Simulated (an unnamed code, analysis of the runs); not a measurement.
# Scatterers in a linear Pb chain

Wanted: T(E), conductance and thermopower of the chain with each of a few defects.

Calculated with the unnamed code; DFT PBE, plane waves, PAW; relaxation of a chain's period, in the first sound run; inputs show where later runs differ.

This is a report of a sequence of runs, with most program output left out.

**1. The structure**

The cell holds 1 atom: 1 Pb. Its edges and angles: a = 7.500 Å, b = 7.500 Å, c = 2.716 Å, α = 90.0°, β = 90.0°, γ = 90.0°. Vacuum lies along a and b. The structure's axis is c.

**2. Relaxing the period**

Band widths follow the bond lengths, so the chain is relaxed first. The atoms and the third cell vector are free; the box across stays fixed as vacuum. Moments are seeded so that a magnetic state can form if it lies lower. A Fermi-Dirac smearing is set since the result may be a metal. The pressure printed is a third of the stress's trace over the whole box, vacuum included; only the stress along the axis is relaxed.

Contents of input.yaml:

```yaml
crystal:
  lattice:
    - [7.5, 0.0, 0.0]
    - [0.0, 7.5, 0.0]
    - [0.0, 0.0, 2.7156]
  atoms:
    - { symbol: Pb, position: [0.5, 0.5, 0.0], spin: 0.5 }
magnetization:
  spin_polarized: true
kpoints:
  mp_grid: { grid: [1, 1, 30] }
scf:
  occupations: { method: fermi_dirac, width: 0.05 }
hamiltonian:
  xc: pbe
relax:
  cell: { fix: [a, b, alpha, beta, gamma] }
  max_steps: 60
```

On the command line:

```sh
> dft run input.yaml --threads 4 --pin off --max-ram 8192MiB --backend cpu --events-out ev --progress --plain --runs-dir out
```

It took 4.1 s on 4 threads of Intel Xeon Platinum 8488C (Sapphire Rapids), shared host; peak memory 0.46 GiB.

The steps of the relaxation:

| step | energy less that of the first step (eV) | largest force component (eV/Å) | pressure (GPa) | volume (Å³) |
| --- | --- | --- | --- | --- |
| 1 | 0.0000 | 0.0000 | 1.34 | 152.75 |
| 2 | -0.0816 | 0.0000 | 0.41 | 160.20 |
| 3 | -0.0870 | 0.0000 | 0.31 | 161.92 |
| 4 | -0.0896 | 0.0000 | 0.19 | 164.20 |
| 5* | -0.0899 | 0.0000 | 0.19 | 164.20 |

Relaxation steps marked * repeat the geometry before them on a plane-wave basis chosen anew for their cell, so energy and pressure can jump there.

| cell as run | before | after | change |
| --- | --- | --- | --- |
| c (Å) | 2.716 | 2.919 | +7.5 % |

Final coordinates:

```cif
data_structure
_symmetry_space_group_name_H-M 'P 1'
_symmetry_Int_Tables_number 1
_cell_length_a 7.5000
_cell_length_b 7.5000
_cell_length_c 2.9191
_cell_angle_alpha 90.000
_cell_angle_beta 90.000
_cell_angle_gamma 90.000
_cell_volume 164.20
loop_
_atom_site_label
_atom_site_type_symbol
_atom_site_fract_x
_atom_site_fract_y
_atom_site_fract_z
_atom_site_occupancy
Pb1 Pb 0.50000 0.50000 0.00000 1
```

This step gave:

```
energy at zero smearing    : -11905.0816 eV
cell length along the wire : 2.919 Å
```

The cell's length comes to 2.919 Å with no moment.

**3. Bands of the perfect wire**

This step: DFT PBE, plane waves, PAW; channels and complex bands of a perfect chain (unnamed code).

At the relaxed period the Bloch states of the perfect chain are found at each energy: those that move forward count the open channels, and those that decay describe how a disturbance dies away inside the wire itself. An energy step of 0.035 eV is under the 0.039 eV that the program asks for its thermal average at 300 K.

Contents of input.yaml:

```yaml
crystal:
  lattice:
    - [7.5, 0.0, 0.0]
    - [0.0, 7.5, 0.0]
    - [0.0, 0.0, 2.9190662862]
  atoms:
    - { symbol: Pb, position: [0.5, 0.5, 0.0] }
kpoints:
  mp_grid: { grid: [1, 1, 28] }
scf:
  occupations: { method: fermi_dirac, width: 0.05 }
hamiltonian:
  xc: pbe
output:
  transmission:
    e_range: [-2, 2]
    de: 0.035
    kmesh: [1, 1]
    reduced_basis: true
    leads: [[0, 0]]
```

Elapsed: 4.7 s, on 4 threads; peak memory 0.48 GiB.

Numbers from this step:

| Item | Value |
| --- | --- |
| energy at zero smearing | -11905.0791 eV |
| channels at the energy nearest the Fermi level, one spin | 3 |
| conductance of the lead as this run defines it | 3.000 G₀ |
| band gap | 0 eV |

Open channels of the lead, one spin against energy, zero at the Fermi level:

| energy (eV) | open channels of the lead, one spin |
| --- | --- |
| -2.000 | 1 |
| -1.790 | 1 |
| -1.615 | 1 |
| -1.405 | 1 |
| -1.195 | 1 |
| -0.985 | 1 |
| -0.810 | 1 |
| -0.600 | 3 |
| -0.390 | 3 |
| -0.215 | 3 |
| -0.005 | 3 |
| 0.205 | 3 |
| 0.415 | 3 |
| 0.590 | 3 |
| 0.800 | 3 |
| 1.010 | 3 |
| 1.185 | 3 |
| 1.395 | 3 |
| 1.605 | 3 |
| 1.815 | 3 |

The slowest values at each energy, most degenerate partners merged, listed up to 1.5 1/Å. Table of Im kz of the slowest decaying states by energy, zero at the Fermi level:

| energy (eV) | decay 1 (Å⁻¹) | decay 2 (Å⁻¹) | decay 3 (Å⁻¹) | decay 4 (Å⁻¹) |
| --- | --- | --- | --- | --- |
| -2.000 | 0.515 | 1.13 | 1.29 | 1.37 |
| -1.790 | 0.474 | 1.10 | 1.27 | 1.35 |
| -1.615 | 0.436 | 1.08 | 1.25 | 1.34 |
| -1.405 | 0.385 | 1.05 | 1.23 | 1.32 |
| -1.195 | 0.324 | 1.03 | 1.21 | 1.30 |
| -0.985 | 0.248 | 0.998 | 1.18 | 1.29 |
| -0.810 | 0.155 | 0.973 | 1.16 | 1.27 |
| -0.600 | 0.943 | 1.14 | 1.25 | 1.34 |
| -0.390 | 0.913 | 1.11 | 1.23 | 1.31 |
| -0.215 | 0.886 | 1.09 | 1.22 | 1.29 |
| -0.005 | 0.853 | 1.06 | 1.20 | 1.27 |
| 0.205 | 0.819 | 1.04 | 1.18 | 1.25 |
| 0.415 | 0.783 | 1.01 | 1.16 | 1.22 |
| 0.590 | 0.752 | 0.986 | 1.14 | 1.20 |
| 0.800 | 0.713 | 0.956 | 1.12 | 1.18 |
| 1.010 | 0.672 | 0.926 | 1.10 | 1.15 |
| 1.185 | 0.636 | 0.900 | 1.08 | 1.13 |
| 1.395 | 0.589 | 0.868 | 1.06 | 1.11 |
| 1.605 | 0.539 | 0.835 | 1.04 | 1.08 |
| 1.815 | 0.483 | 0.800 | 1.01 | 1.05 |

By hand: the program gives 4.1323 × 10^14 S/m² over the cell's cross-section of 56.25 Å² = 5.625 × 10^-19 m², so one cell conducts 2.324 × 10^-4 S. Divided by G0 = 2e²/h = 7.748 × 10^-5 S this is 3.00 G0, a resistance of 4.30 kΩ.

At the computed energy nearest the Fermi level there are 3 channels a spin, and the thermal average gives 3.00 G₀.

**4. Relaxing the junction, 12 atoms, defect one Pb replaced by Cu**

This step: DFT PBE, plane waves, PAW; relaxation of a junction in a chain, ends held (unnamed code).

System of this step: linear Pb chain, one Pb replaced by Cu. The cell holds 12 atoms: 11 Pb and 1 Cu. Its edges and angles: a = 7.500 Å, b = 7.500 Å, c = 34.777 Å, α = 90.0°, β = 90.0°, γ = 90.0°. Regions: held atoms, 7 atoms (7 Pb); free atoms, 5 atoms (4 Pb and 1 Cu). Vacuum lies along a and b. The structure's axis is c.

5 atoms at the defect are free to relax, while 7 stay where the perfect chain has them, so that the ends still repeat as a lead.

Contents of input.yaml:

```yaml
crystal:
  lattice:
    - [7.5, 0.0, 0.0]
    - [0.0, 7.5, 0.0]
    - [0.0, 0.0, 34.7767954349]
  atoms:
    - { symbol: Pb, position: [0.5, 0.5, 0.0] }
    - { symbol: Pb, position: [0.5, 0.5, 0.083937184] }
    - { symbol: Pb, position: [0.5, 0.5, 0.167874369] }
    - { symbol: Pb, position: [0.5, 0.5, 0.251811553] }
    - { symbol: Pb, position: [0.5, 0.5, 0.335748737] }
    - { symbol: Pb, position: [0.5, 0.5, 0.419685921] }
    - { symbol: Cu, position: [0.5, 0.5, 0.5] }
    - { symbol: Pb, position: [0.5, 0.5, 0.580314079] }
    - { symbol: Pb, position: [0.5, 0.5, 0.664251263] }
    - { symbol: Pb, position: [0.5, 0.5, 0.748188447] }
    - { symbol: Pb, position: [0.5, 0.5, 0.832125631] }
    - { symbol: Pb, position: [0.5, 0.5, 0.916062816] }
kpoints:
  mp_grid: { grid: [1, 1, 2] }
scf:
  occupations: { method: fermi_dirac, width: 0.05 }
hamiltonian:
  xc: pbe
relax:
  constraints: [{ sites: [0, 1, 2, 3, 9, 10, 11] }]
  f_tol: 0.03
  max_steps: 40
```

The job ended after 18 s (4 threads; peak memory 2.5 GiB).

The steps of the relaxation:

| step | energy less that of the first step (eV) | largest force component (eV/Å) |
| --- | --- | --- |
| 1 | 0.0000 | 0.2760 |
| 2 | -0.0474 | 0.1731 |
| 3 | -0.0630 | 0.0877 |
| 4 | -0.0643 | 0.0165 |
| 5 | -0.0643 | 0.0165 |

The run keeps the 16 symmetry operations that it works with, so distortions that break them were not tested.

The atoms that moved most (Å):

| atom | dx | dy | dz | length |
| --- | --- | --- | --- | --- |
| Pb9 | 0.000 | 0.000 | -0.134 | 0.134 |
| Pb5 | 0.000 | 0.000 | 0.134 | 0.134 |
| Pb8 | 0.000 | 0.000 | -0.131 | 0.131 |
| Pb6 | 0.000 | 0.000 | 0.131 | 0.131 |

This step gave:

```yaml
energy_at_zero_smearing: -137579.0977 eV
```

The largest force component on a free atom ends at 0.016 eV/Å, under the limit of 0.03. Cu ends nearest to Pb at 2.66 Å and Pb at 2.66 Å.

**5. The open system, 12 atoms, defect one Pb replaced by Cu**

This step: DFT PBE, plane waves, PAW; transmission of a junction in a chain (unnamed code).

The cell is now read as a scatterer between two semi-infinite leads, named by two sites one period apart. The scattering states in its self-consistent potential are matched to the leads' states at each energy. One point across is taken, as for a wire in vacuum.

Contents of input.yaml:

```yaml
crystal:
  lattice:
    - [7.5, 0.0, 0.0]
    - [0.0, 7.5, 0.0]
    - [0.0, 0.0, 34.7767954349]
  atoms:
    - { symbol: Pb, position: [0.5, 0.5, 0.0] }
    - { symbol: Pb, position: [0.5, 0.5, 0.083937184] }
    - { symbol: Pb, position: [0.5, 0.5, 0.167874369] }
    - { symbol: Pb, position: [0.5, 0.5, 0.251811553] }
    - { symbol: Pb, position: [0.5, 0.5, 0.3395921922] }
    - { symbol: Pb, position: [0.5, 0.5, 0.4234645279] }
    - { symbol: Cu, position: [0.5, 0.5, 0.5] }
    - { symbol: Pb, position: [0.5, 0.5, 0.5765354721] }
    - { symbol: Pb, position: [0.5, 0.5, 0.6604078078] }
    - { symbol: Pb, position: [0.5, 0.5, 0.748188447] }
    - { symbol: Pb, position: [0.5, 0.5, 0.832125631] }
    - { symbol: Pb, position: [0.5, 0.5, 0.916062816] }
kpoints:
  mp_grid: { grid: [1, 1, 4] }
scf:
  occupations: { method: fermi_dirac, width: 0.05 }
hamiltonian:
  xc: pbe
output:
  transmission:
    e_range: [-2, 2]
    de: 0.035
    kmesh: [1, 1]
    reduced_basis: true
    leads: [[11, 0]]
  dos: { projected: true, e_range: [-4, 3] }
  write_potential: true
  write_density: true
  volumetric_format: npy
  elf: true
```

Elapsed: 33 s, on 4 threads; peak memory 3.3 GiB.

Numbers from this step:

```yaml
energy_at_zero_smearing: -137579.1417 eV
transmission_at_the_energy_nearest_the_fermi_level_one_spin: 1.955
step_of_the_lead_s_hamiltonian: 68.4 meV
conductance_of_the_junction: 1.923 G₀
```

Table of transmission, one spin by energy, zero at the Fermi level:

| energy (eV) | transmission, one spin |
| --- | --- |
| -2.000 | 0.449 |
| -1.790 | 0.185 |
| -1.615 | 0.536 |
| -1.405 | 0.925 |
| -1.195 | 0.945 |
| -0.985 | 0.933 |
| -0.810 | 0.916 |
| -0.600 | 0.903 |
| -0.390 | 1.15 |
| -0.215 | 1.61 |
| -0.040 | 1.99 |
| -0.005 | 1.95 |
| 0.205 | 1.46 |
| 0.415 | 1.19 |
| 0.590 | 1.14 |
| 0.800 | 1.16 |
| 1.010 | 1.26 |
| 1.185 | 1.38 |
| 1.395 | 1.60 |
| 1.605 | 1.81 |
| 1.710 | 1.85 |
| 1.815 | 1.81 |

Table of open channels of the lead, one spin by energy, zero at the Fermi level:

| energy (eV) | open channels of the lead, one spin |
| --- | --- |
| -2.000 | 1 |
| -1.895 | 1 |
| -1.790 | 1 |
| -1.685 | 1 |
| -1.615 | 1 |
| -1.510 | 1 |
| -1.405 | 1 |
| -1.300 | 1 |
| -1.195 | 1 |
| -1.090 | 1 |
| -0.985 | 1 |
| -0.915 | 1 |
| -0.810 | 1 |
| -0.705 | 3 |
| -0.600 | 3 |
| -0.495 | 3 |
| -0.390 | 3 |
| -0.285 | 3 |
| -0.215 | 3 |
| -0.110 | 3 |
| -0.005 | 3 |
| 0.100 | 3 |
| 0.205 | 3 |
| 0.310 | 3 |
| 0.415 | 3 |
| 0.485 | 3 |
| 0.590 | 3 |
| 0.695 | 3 |
| 0.800 | 3 |
| 0.905 | 3 |
| 1.010 | 3 |
| 1.115 | 3 |
| 1.185 | 3 |
| 1.290 | 3 |
| 1.395 | 3 |
| 1.500 | 3 |
| 1.605 | 3 |
| 1.710 | 3 |
| 1.815 | 3 |
| 1.885 | 3 |

Projected DOS an atom over height of the atomic layer and energy from the Fermi level. Layers: Pb Pb Pb Pb Pb Pb Cu Pb Pb Pb Pb Pb (hydrogen named only where alone); broadened by a Gaussian of 0.15 eV, since few k-points sample the long cell.

Ten even steps from '_' (0.0 states/eV) to '@' (12.6 states/eV), each cell a mean:
```
________..______..______
..______________________
..______________________
__..__..__..__..__..__..
______..__..__..__..____
..__..____..__..____..__
......__..::__::..__....
......::....__....::....
........__________......
________________________
________________________
____________..__________
____________%%__________
____________@@__________
____________##__________
____________::__________
____________..__________
________________________
________________________
________________________
________________________
________________________
```
Columns: height of the atomic layer (Å) from 0 to 31.9 (not evenly spaced); rows upwards: energy from the Fermi level (eV) from -3.98 to 1.47.

Electrostatic potential energy in the ca plane at fractional y = 0.500, with atoms of Pb and Cu within 0.2 Å of it. With pseudopotentials it is smooth inside the atoms' cores, unlike the true potential.

Ten even steps from '0' (-44 eV) to '9' (3 eV), each cell a mean:
```
99999999999999999999999999999999999999999999
99999999999999999999999999999999999999999999
99999999999999999999999999999999999999999999
99999999999999999999999999999999999999999999
99999999999999999999999999999999999999999999
99999999999999999999999999999999999999999999
88788999987889999877899999999998878899988788
63237898742258997422589986579986323689863236
10103788401016884000168840027872010278720102
02411787214204872133048710006860241168602420
01201787202105872021058720006861121168611211
30015898610037886100379863258984001488841014
76568999875678998756789998889998656899986568
98899999998899999988999999999999888999999899
99999999999999999999999999999999999999999999
99999999999999999999999999999999999999999999
99999999999999999999999999999999999999999999
99999999999999999999999999999999999999999999
99999999999999999999999999999999999999999999
99999999999999999999999999999999999999999999
```
Columns run along c (16.0 Å, from fractional 0.23 to 0.69 of the cell; values clipped at the 3rd and 97th percentile), rows up along a (7.5 Å). Atoms in or near the plane, at fractional coordinates: Pb at (0.25, 0.50), Pb at (0.34, 0.50), Pb at (0.42, 0.50), Cu at (0.50, 0.50), Pb at (0.58, 0.50), Pb at (0.66, 0.50).

ELF in the ca plane at fractional y = 0.500, with atoms of Pb and Cu within 0.2 Å of it. It is the smooth field of the valence electrons, not physical close to the nuclei.

Ten even steps from '0' (0.00) to '9' (0.82), each cell a mean:
```
00000000000000000000000000000000000000000000
00000000000000000000000000000000000000000000
11111111111111111100000000000000001111111111
22222212233322232221110111111011122233223332
34443223344443334333221122221122233343344444
44444333455544444444333222222333444444444554
44444434454444444444444322223444444444444445
44444434444444444444444322222444444444444444
42124434431244444312444224422444212444442124
30014434410024444100244238942343000344430003
31014434420034444200344226732344101444441014
44344434443344444433444222322444434444444344
44444434444444444444444322223444444444444444
44454434455444444444443322223334444444444555
44444333444444444433322222222223334444444444
33332222333333333322111111111111223333333333
11211111222222222111000001110000111222222222
00000000000000110000000000000000000011100000
00000000000000000000000000000000000000000000
00000000000000000000000000000000000000000000
```
Columns run along c (16.0 Å, from fractional 0.23 to 0.69 of the cell), rows up along a (7.5 Å). Atoms in or near the plane, at fractional coordinates: Pb at (0.25, 0.50), Pb at (0.34, 0.50), Pb at (0.42, 0.50), Cu at (0.50, 0.50), Pb at (0.58, 0.50), Pb at (0.66, 0.50).

Valence density in the ca plane at fractional y = 0.500, with atoms of Pb and Cu within 0.2 Å of it. It is the smooth field of the valence electrons, not physical close to the nuclei.

Ten steps, logarithmic in the rise over the least value, from '0' (0 e/Å³) to '9' (47 e/Å³), each cell a mean:
```
00000000000000000000000000000000000000000000
00000000000000000000000000000000000000000000
00000000000000000000000000000000000000000000
00000000000000000000000000000000000000000000
00000000000000000000000000000000000000000000
00000000000000000000000000000000000000000000
00100000001100000011000000000000010000000100
12221000122210001222100012210001222100012221
34542101245431012454310136641012454210124542
45653101356642112566421159962113565311135653
35653101246531112455421148851113565311135653
23431000134321001343210024421012343210123432
11110000011110000111100001100000111000011110
00000000000000000000000000000000000000000000
00000000000000000000000000000000000000000000
00000000000000000000000000000000000000000000
00000000000000000000000000000000000000000000
00000000000000000000000000000000000000000000
00000000000000000000000000000000000000000000
00000000000000000000000000000000000000000000
```
Columns run along c (16.0 Å, from fractional 0.23 to 0.69 of the cell), rows up along a (7.5 Å). Atoms in or near the plane, at fractional coordinates: Pb at (0.25, 0.50), Pb at (0.34, 0.50), Pb at (0.42, 0.50), Cu at (0.50, 0.50), Pb at (0.58, 0.50), Pb at (0.66, 0.50).

By hand: the program gives 2.6486 × 10^14 S/m² over the cell's cross-section of 56.25 Å² = 5.625 × 10^-19 m², so one cell conducts 1.490 × 10^-4 S. Divided by G0 = 2e²/h = 7.748 × 10^-5 S this is 1.92 G0, a resistance of 6.71 kΩ.

The conductance is 1.92 G₀, with 3 channels a spin open in the lead. The lead's Hamiltonian steps by 68.4 meV, which the program calls too much for a lead. The largest term of the program's error estimate is 10 %.

**6. Conductance and thermopower from T(E), 12 atoms**

This step: Landauer integrals over the computed T(E), interpolated linearly between its energies (analysis of the runs above).

Conductance and thermopower are moments of T(E) over the thermal window; sliding the window along E stands for a gate that leaves T(E) rigid.

This step gave:

```
conductance at 300 K, interpolated from T(E) : 1.921 G₀
thermopower at 300 K                         : 4.488 μV/K
Lorenz number over L0                        : 0.9606
```

T(E) held rigid; rough near sharp steps of T(E). The conductance at 300 K by shift of the leads' level:

shift of the leads' level (eV), conductance at 300 K (G₀) and a bar from the least value:
```
    -1.65       0.33 
    -1.55       0.74 ########
    -1.40       0.92 ###########
    -1.30       0.94 ###########
    -1.20       0.94 ###########
    -1.10       0.94 ###########
    -0.95       0.93 ###########
    -0.85       0.92 ###########
    -0.75       0.91 ###########
    -0.65       0.90 ###########
    -0.50       0.99 ############
    -0.40       1.14 ###############
    -0.30       1.35 ###################
    -0.15       1.81 ###########################
    -0.05       1.95 ##############################
     0.05       1.83 ############################
     0.15       1.59 #######################
     0.30       1.30 ##################
     0.40       1.20 ################
     0.50       1.15 ###############
     0.65       1.14 ###############
     0.75       1.15 ###############
     0.85       1.18 ################
     0.95       1.22 #################
     1.10       1.32 ##################
     1.20       1.40 ####################
     1.30       1.50 ######################
     1.40       1.61 ########################
     1.55       1.77 ###########################
     1.65       1.83 ############################
```

T(E) held rigid; rough near sharp steps of T(E). The thermopower at 300 K by shift of the leads' level:

| shift of the leads' level (eV) | thermopower at 300 K (μV/K) |
| --- | --- |
| -1.6 | -54.1 |
| -1.4 | -3.12 |
| -1.2 | 0.0592 |
| -1.0 | 0.625 |
| -0.8 | 0.845 |
| -0.6 | -2.79 |
| -0.4 | -11.4 |
| -0.2 | -13.7 |
| 0.0 | 4.49 |
| 0.2 | 10.5 |
| 0.4 | 4.40 |
| 0.6 | 0.312 |
| 0.8 | -1.84 |
| 1.0 | -3.34 |
| 1.2 | -4.72 |
| 1.4 | -5.15 |
| 1.6 | -2.69 |

The two levels move by half the bias each and T(E) is held rigid. Current from the zero-bias T(E) against bias:

| bias (V) | current from the zero-bias T(E) (μA) |
| --- | --- |
| 0.000 | 0 |
| 0.100 | 14.8 |
| 0.200 | 29.2 |
| 0.300 | 42.9 |
| 0.400 | 55.5 |
| 0.500 | 67.2 |
| 0.600 | 77.9 |
| 0.700 | 87.8 |
| 0.800 | 97.2 |
| 0.900 | 106 |
| 1.000 | 114 |
| 1.100 | 123 |
| 1.200 | 131 |
| 1.300 | 139 |
| 1.400 | 146 |
| 1.500 | 154 |
| 1.600 | 162 |
| 1.700 | 171 |
| 1.800 | 179 |
| 1.900 | 187 |
| 2.000 | 195 |

By hand, Mott's formula: S = −(π²k²T/3e) d ln T/dE, and π²k²T/3e = 7.33 μV/K × eV at 300 K. The computed T is 1.98 at -0.075 eV and 1.81 at +0.065 eV, so d ln T/dE ≈ -0.625 per eV and S ≈ 4.58 μV/K, against 4.49 from the integrals.

The thermopower is 4.49 μV/K. The Lorenz ratio is 0.96, where the Wiedemann-Franz law gives 1. Moving the level by up to 0.1 eV either way gives -5.4 to 10 μV/K.

(Part 1 of 2 ends here.)

[Logs are printed without paths, hosts, clocks, repeated set-up lines and the standing remarks that a program may print on its own settings, such as how far it seeks lower states.]

[Hosts, paths, dates, database ids (printed as entryN), source tags and the programs' standing remarks are cut or masked in the printed files.]
